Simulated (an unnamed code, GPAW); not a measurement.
## 1T-PdTe2 monolayer: simulated STM images

Wanted: filled- and empty-state images of 1T-PdTe2 monolayer, with its work function.

Method: unnamed-code plane waves; layer without images along its normal, relaxation of atoms and in-plane cell, in the first sound run; inputs show where later runs differ, in GPAW 26.7.0 and the unnamed code.

Report form: the programs' logs are mostly left out.

### Step 1. Starting point

The cell holds 3 atoms: 2 Te and 1 Pd. Cell: a = 4.030 Å, b = 4.030 Å, c = 18.541 Å, α = 90.0°, β = 90.0°, γ = 120.0°. Vacuum lies along c.

### Step 2. Relaxing the atoms

Forces are removed first; all later runs use this geometry.

The input, input.yaml:

```yaml
crystal:
  lattice:
    - [4.03, 0.0, 0.0]
    - [-2.015, 3.4900823773, 0.0]
    - [0.0, 0.0, 18.5409979678]
  atoms:
    - { symbol: Te, position: [0.6666666667, 0.3333333333, 0.4314762352] }
    - { symbol: Pd, position: [0.0, 0.0, 0.5] }
    - { symbol: Te, position: [0.3333333333, 0.6666666667, 0.5685237648] }
  periodic: [true, true, false]
kpoints:
  mp_grid: { grid: [9, 9, 1] }
hamiltonian:
  xc: pbe
scf:
  occupations: { method: fermi_dirac, width: 0.05 }
relax:
  f_tol: 0.01
  max_steps: 90
  cell: {}
```

On the command line:

```console
$ dft run input.yaml --threads 4 --pin off --max-ram 8192MiB --backend cpu --events-out ev --progress --plain --runs-dir out
```

Elapsed: 9.1 s, on 4 threads of Intel Xeon Platinum 8488C (Sapphire Rapids), shared host; peak memory 0.82 GiB; 33 s of CPU time.

The steps of the relaxation:

```csv
step,energy less that of the first step (eV),largest force component (eV/Å),volume (Å³)
1,0.0000,1.0210,406.23
2,-0.0374,0.6949,409.33
3,-0.1061,0.0994,406.77
4,-0.1075,0.0155,405.80
5,-0.1075,0.0011,405.61
6*,-0.1075,0.0011,405.61
```

Relaxation steps marked * repeat the geometry before them on a plane-wave basis chosen anew for their cell, so energy and pressure can jump there.

The run keeps the 12 symmetry operations that it works with, so distortions that break them were not tested.

```csv
cell as run,before,after,change
a (Å),4.030,4.027,-0.1 %
b (Å),4.030,4.027,-0.1 %
```

The atoms that moved most (Å, along periodic axes as changes of fractional coordinates times the final cell, across vacuum about the mean position):

```csv
atom,dx,dy,dz,length
Te3,0.000,0.000,0.111,0.111
Te1,0.000,0.000,-0.111,0.111
```

Final coordinates:

```xyz
3
Lattice="4.0269 0.0000 0.0000 -2.0135 3.4874 0.0000 0.0000 0.0000 28.8820" Properties=species:S:1:pos:R:3
Te    2.0135    1.1625    7.8895
Pd    0.0000    0.0000    9.2705
Te    0.0000    2.3250   10.6515
```

Numbers from this step:

```
free energy         : -20933.4914 eV
smearing term TS    : 0.002970 eV
gap by band count   : 0.2497 eV
symmetry operations : 12
```

The relaxation lowered the energy of the cell by 0.108 eV.

### Step 3. The slab's potential

With the geometry fixed, the planar mean of the potential gives the vacuum level on each side.

This step: GPAW, PAW setups; slab in vacuum (GPAW 26.7.0).

The cell differs from the one that the last finished run ended in (c 28.882 → 18.762 Å).

The input, run.py:

```python
import json
import numpy as np
from ase import Atoms
from ase.dft.stm import STM
from gpaw import GPAW, PW

slab = Atoms(
    ['Te', 'Pd', 'Te'],
    positions=[
        [2.01347, 1.16248, 8.00000],
        [0.00000, 0.00000, 9.38101],
        [-0.00000, 2.32496, 10.76203]],
    cell=[[4.02694, 0.0, -0.0], [-2.01347, 3.48744, 0.0], [-0.0, -0.0, 18.762]],
    pbc=[True, True, False])

slab.calc = GPAW(mode=PW(400), xc='PBE', kpts={'size': (9, 9, 1), 'gamma': True},
                 occupations={'name': 'fermi-dirac', 'width': 0.05}, nbands='140%',
                 convergence={'density': 1e-05}, maxiter=200,
                 poissonsolver={'dipolelayer': 'xy'},
                 symmetry={'tolerance': 1e-3}, txt='slab.txt')
result = {}
energy = slab.get_potential_energy()
fermi = slab.calc.get_fermi_level()
v = slab.calc.get_electrostatic_potential().mean((0, 1)) - fermi
n = slab.calc.get_pseudo_density().mean((0, 1))
L = slab.cell[2, 2]
z = np.arange(len(v)) * L / len(v)
low, high = slab.positions[:, 2].min(), slab.positions[:, 2].max()
below, above = np.interp([low - 5.8, high + 5.8], z, v)
slopes = [np.interp(x, z, np.gradient(v, z)) for x in (low - 5.8, high + 5.8)]
eps = np.array([[slab.calc.get_eigenvalues(k, s) for k in range(len(slab.calc.get_ibz_k_points()))]
                for s in range(slab.calc.get_number_of_spins())]) - fermi
top, bottom = eps[eps < 0].max(), eps[eps > 0].min()
dipole = slab.get_dipole_moment()[2]
print(f'energy {energy:.4f} eV, Fermi level {fermi:.4f} eV, dipole {dipole:.5f} e A')
print(f'potential 5.8 A off the faces, from the Fermi level: lower {below:.4f} eV, upper {above:.4f} eV')
print(f'slope of the potential there: lower {slopes[0]:.5f}, upper {slopes[1]:.5f} eV/A')
print(f'nearest levels on the mesh: {top:.4f} and {bottom:.4f} eV')
print('magnetic moment', round(slab.get_magnetic_moment(), 3))
result.update(energy=energy, fermi=fermi, dipole=dipole, below=below, above=above, slopes=slopes, edges=[top, bottom],
              z=z.tolist(), v=v.tolist(), n=n.tolist(), positions=slab.positions.tolist(),
              forces=slab.get_forces(apply_constraint=False).tolist(), moments=slab.get_magnetic_moments().tolist())

# Images need the states of the whole zone, up to time reversal
slab.calc = slab.calc.fixed_density(symmetry={'point_group': False}, txt='states.txt',
                                    convergence={'bands': 'CBM+1.8'})
stm = STM(slab)
result['stm'] = []
for bias in [-2.0, -1.0, 1.5]:
    height = high + 4.0
    current = stm.get_averaged_current(bias, height)
    x, y, h = stm.scan(bias, current)
    i, f = divmod(height / L * stm.ldos.shape[2], 1)
    I = abs((1 - f) * stm.ldos[:, :, int(i)] + f * stm.ldos[:, :, int(i) + 1])
    print(f'bias {bias} V: mean current at 4.0 A {current:.4e}, corrugation {np.ptp(h):.4f} A')
    result['stm'].append(dict(bias=bias, current=current, h=(h - high).tolist(), I=I.tolist()))
json.dump(result, open('result.json', 'w'))
```

On the command line:

```console
$ OMP_NUM_THREADS=1 OPENBLAS_NUM_THREADS=1 python run.py
```

This step gave:

```
dipole along the normal                    : -2.61e-4 e·Å
levels nearest the Fermi level on the mesh : -0.09089, 0.1548 eV from the Fermi level
upper work function                        : 4.541 eV
lower work function                        : 4.545 eV
corrugation -2                             : 0.3224 Å
corrugation -1                             : 0.2614 Å
corrugation 1.5                            : 0.3289 Å
```

The electrostatic potential energy of an electron (without an applied field's), less the Fermi level, planar mean by z:

```csv
z (Å),"electrostatic potential energy of an electron (without an applied field's), less the Fermi level, planar mean (eV)"
0,4.54
1,4.55
2,4.55
3,4.55
4,4.54
5,4.53
6,4.32
7,1.34
8,-15.4
9,-7.87
10,-6.48
11,-12.5
12,2.84
13,4.42
14,4.53
15,4.54
16,4.54
17,4.54
18,4.54
```

The pseudo valence density, planar mean by z:

z (Å), pseudo valence density, planar mean (e/Å³) and a bar from the least value:
```
     0.00       0.00 
     0.42       0.00 
     1.04       0.00 
     1.46       0.00 
     2.08       0.00 
     2.50       0.00 
     2.92       0.00 
     3.54       0.00 
     3.96       0.00 
     4.59       0.00 
     5.00       0.00 
     5.42       0.00 
     6.05       0.01 
     6.46       0.03 #
     7.09       0.14 ####
     7.50       0.23 ######
     7.92       0.10 ###
     8.55       0.37 ##########
     8.96       0.67 ##################
     9.59       1.11 ##############################
    10.01       0.45 ############
    10.63       0.14 ####
    11.05       0.18 #####
    11.47       0.20 #####
    12.09       0.05 #
    12.51       0.02 
    13.13       0.00 
    13.55       0.00 
    13.97       0.00 
    14.59       0.00 
    15.01       0.00 
    15.63       0.00 
    16.05       0.00 
    16.47       0.00 
    17.09       0.00 
    17.51       0.00 
    18.14       0.00 
    18.55       0.00
```

Tip height over the top atom over a1 and a2. Sample bias -2 V, constant current at the mean current 4.0 Å over the top atom.

Ten even steps from '_' (3.83 Å) to '@' (4.15 Å):
```
____..--==++++************++++==--..____
__..--==++****####%%####****++==--..____
..--==++**##%%%%%%%%%%%%##**++==--......
--==++**##%%%%@@@@@@%%%%##**++==--::..::
==++**##%%@@@@@@@@@@@@%%##**++==--::::--
==++**%%%%@@@@@@@@@@%%%%**++==----::----
++**##%%@@@@@@@@@@@@%%##**++==--------==
++**##%%@@@@@@@@@@%%##**++++==------==++
****%%%%@@@@@@@@%%%%****++==--------==++
****##%%%%@@%%%%##****++====------====++
****##%%%%%%%%##****++====--------====++
++****######****++++====----------====++
++++********++++++====------------====++
==++++++++++======------------------====
============----------------------------
----------------------------------------
........::::::------========------::::::
______....::----==============----::....
______..::----==++++++++++++==----::..__
______..--====++++******++++====--..____
```
Columns: a1 from 0 to 0.95; rows upwards: a2 from 0 to 0.95.

Local density of states summed over the bias window over a1 and a2. Sample bias -2 V, constant height 4.0 Å over the top atom.

Ten even steps from '_' (1.42 × 1e-5 arbitrary) to '@' (2.84 × 1e-5 arbitrary):
```
______..::--==++++****++++==--::..______
____..::--==++**######**++==--::..______
__..::--==**####%%%%####**==--::..______
..::--==**##%%@@@@@@%%##**==--::..______
::--==**##%%@@@@@@@@%%##**==--::........
--==++##%%@@@@@@@@@@%%##++==--::......::
==++**##@@@@@@@@@@@@##**++==--::....::--
==++##%%@@@@@@@@@@%%##++==--::::..::::--
==**##%%@@@@@@@@%%##**==----::....::----
++**####%%%%%%####**++==--::......::--==
==++**########**++====--::::....::::--==
==++++******++++==----::::......::::----
================----::::........::::----
----------------::::..............::::--
::::::::::::::::::................::::::
......................::::::............
__________......::::::::::::::::......__
__________....::::----------::::....____
__________..::------====------::..______
________..::--======++======--::..______
```
Columns: a1 from 0 to 0.95; rows upwards: a2 from 0 to 0.95.

Tip height over the top atom over a1 and a2. Sample bias -1 V, constant current at the mean current 4.0 Å over the top atom.

Ten even steps from '0' (3.87 Å) to '9' (4.13 Å):
```
00123456666665432100
01234567777765432100
12345678888765432100
23456889998865432111
34568899998865432222
45678999998765432223
56789999998765432234
56789999987654322234
56789999876543322334
56788888765443222344
56778877654432222344
56666666544322222344
55555555433222222334
44444444332222222334
33333333222222222233
22222222222222222222
11111222233333322221
00001223334443332210
00001234444444432100
00012345555555432100
```
Columns: a1 from 0 to 0.95; rows upwards: a2 from 0 to 0.95.

Local density of states summed over the bias window over a1 and a2. Sample bias -1 V, constant height 4.0 Å over the top atom.

Values in units of 1e-5 arbitrary, 12 rows by 16 columns, each cell a mean:
```
1.1 1.2 1.3 1.4 1.5 1.6 1.6 1.7 1.7 1.6 1.5 1.4 1.3 1.2 1.2 1.1
1.2 1.3 1.4 1.5 1.7 1.8 1.8 1.8 1.8 1.7 1.6 1.5 1.3 1.2 1.2 1.1
1.3 1.4 1.6 1.7 1.8 1.9 1.9 1.9 1.8 1.7 1.6 1.4 1.3 1.2 1.2 1.2
1.4 1.6 1.7 1.8 1.9 2.0 2.0 1.9 1.8 1.7 1.5 1.4 1.3 1.2 1.3 1.3
1.5 1.6 1.8 1.9 1.9 1.9 1.9 1.8 1.7 1.6 1.4 1.3 1.3 1.3 1.3 1.4
1.5 1.7 1.8 1.8 1.9 1.9 1.8 1.7 1.5 1.4 1.3 1.3 1.2 1.3 1.3 1.4
1.5 1.6 1.7 1.7 1.7 1.7 1.6 1.5 1.4 1.3 1.3 1.2 1.2 1.3 1.3 1.4
1.5 1.5 1.5 1.5 1.5 1.5 1.4 1.4 1.3 1.3 1.2 1.2 1.2 1.3 1.3 1.4
1.4 1.4 1.4 1.4 1.4 1.3 1.3 1.3 1.2 1.2 1.2 1.2 1.2 1.3 1.3 1.3
1.2 1.2 1.2 1.2 1.2 1.2 1.2 1.3 1.3 1.3 1.3 1.3 1.2 1.2 1.2 1.2
1.2 1.2 1.2 1.2 1.2 1.3 1.3 1.3 1.4 1.4 1.4 1.3 1.3 1.2 1.2 1.2
1.1 1.1 1.2 1.2 1.3 1.4 1.4 1.5 1.5 1.5 1.5 1.4 1.3 1.2 1.2 1.1
```
Columns: a1 from 0 to 0.95; rows upwards: a2 from 0 to 0.95.

Tip height over the top atom over a1 and a2. Sample bias 1.5 V, constant current at the mean current 4.0 Å over the top atom.

Values in Å, 12 rows by 16 columns, each cell a mean:
```
3.90 3.93 3.96 3.99 4.02 4.05 4.06 4.08 4.07 4.06 4.04 4.01 3.98 3.95 3.92 3.90
3.94 3.97 4.00 4.04 4.08 4.10 4.12 4.12 4.11 4.09 4.05 4.02 3.98 3.95 3.92 3.92
3.97 4.01 4.05 4.09 4.13 4.15 4.15 4.15 4.13 4.09 4.05 4.01 3.97 3.94 3.92 3.93
4.00 4.05 4.09 4.13 4.16 4.16 4.16 4.15 4.12 4.08 4.03 3.99 3.95 3.92 3.93 3.96
4.02 4.07 4.11 4.14 4.16 4.16 4.15 4.13 4.08 4.04 4.00 3.95 3.92 3.91 3.94 3.98
4.03 4.08 4.11 4.13 4.14 4.13 4.11 4.08 4.03 3.99 3.95 3.91 3.88 3.90 3.94 3.98
4.03 4.06 4.08 4.09 4.09 4.08 4.05 4.02 3.97 3.92 3.88 3.86 3.86 3.90 3.94 3.98
4.01 4.03 4.04 4.04 4.03 4.02 3.99 3.96 3.91 3.87 3.85 3.84 3.86 3.90 3.94 3.98
3.98 3.99 4.00 4.00 3.98 3.96 3.94 3.91 3.88 3.86 3.85 3.85 3.87 3.90 3.93 3.96
3.95 3.95 3.95 3.94 3.93 3.92 3.91 3.91 3.90 3.90 3.90 3.90 3.90 3.91 3.92 3.93
3.91 3.91 3.92 3.92 3.93 3.94 3.95 3.95 3.95 3.95 3.95 3.95 3.94 3.93 3.92 3.92
3.89 3.90 3.92 3.94 3.96 3.98 4.00 4.01 4.01 4.01 4.00 3.99 3.96 3.94 3.92 3.90
```
Columns: a1 from 0 to 0.95; rows upwards: a2 from 0 to 0.95.

Local density of states summed over the bias window over a1 and a2. Sample bias 1.5 V, constant height 4.0 Å over the top atom.

Values in units of 1e-5 arbitrary, 12 rows by 16 columns, each cell a mean:
```
2.5 2.6 2.8 3.0 3.2 3.4 3.6 3.6 3.6 3.5 3.3 3.1 2.9 2.7 2.5 2.4
2.6 2.8 3.1 3.3 3.7 3.9 4.0 4.0 3.9 3.7 3.5 3.2 2.9 2.7 2.5 2.5
2.8 3.1 3.4 3.7 4.1 4.3 4.4 4.3 4.1 3.8 3.5 3.2 2.8 2.6 2.5 2.6
3.1 3.4 3.8 4.1 4.4 4.5 4.5 4.3 4.0 3.6 3.3 3.0 2.7 2.5 2.6 2.7
3.2 3.6 3.9 4.2 4.4 4.5 4.3 4.1 3.7 3.4 3.0 2.7 2.5 2.5 2.6 2.8
3.3 3.6 3.9 4.1 4.2 4.2 4.0 3.7 3.3 3.0 2.7 2.4 2.4 2.4 2.6 2.9
3.3 3.5 3.7 3.8 3.8 3.6 3.4 3.2 2.8 2.5 2.3 2.3 2.3 2.4 2.6 2.9
3.1 3.3 3.4 3.4 3.3 3.2 3.0 2.7 2.5 2.3 2.2 2.2 2.3 2.4 2.6 2.9
2.9 3.0 3.0 3.0 2.9 2.8 2.6 2.5 2.3 2.2 2.2 2.2 2.3 2.4 2.6 2.7
2.7 2.7 2.7 2.7 2.6 2.5 2.5 2.4 2.4 2.4 2.4 2.4 2.4 2.5 2.5 2.6
2.5 2.5 2.5 2.5 2.6 2.6 2.7 2.7 2.7 2.7 2.7 2.7 2.6 2.5 2.5 2.5
2.4 2.4 2.5 2.6 2.8 2.9 3.0 3.1 3.1 3.1 3.0 2.9 2.8 2.6 2.5 2.4
```
Columns: a1 from 0 to 0.95; rows upwards: a2 from 0 to 0.95.

The potential is flat to 3.1e-5 eV/Å where it is read, so the vacuum is wide enough. The geometry is the other program's minimum; here the largest force on a free atom is 0.049 eV/Å.

(Continued in part 2 of 3.)

[Logs are printed without paths, hosts, clocks, repeated set-up lines and the standing remarks that a program may print on its own settings, such as how far it seeks lower states.]

[Hosts, paths, dates, database ids (printed as entryN), source tags and the programs' standing remarks are cut or masked in the printed files.]
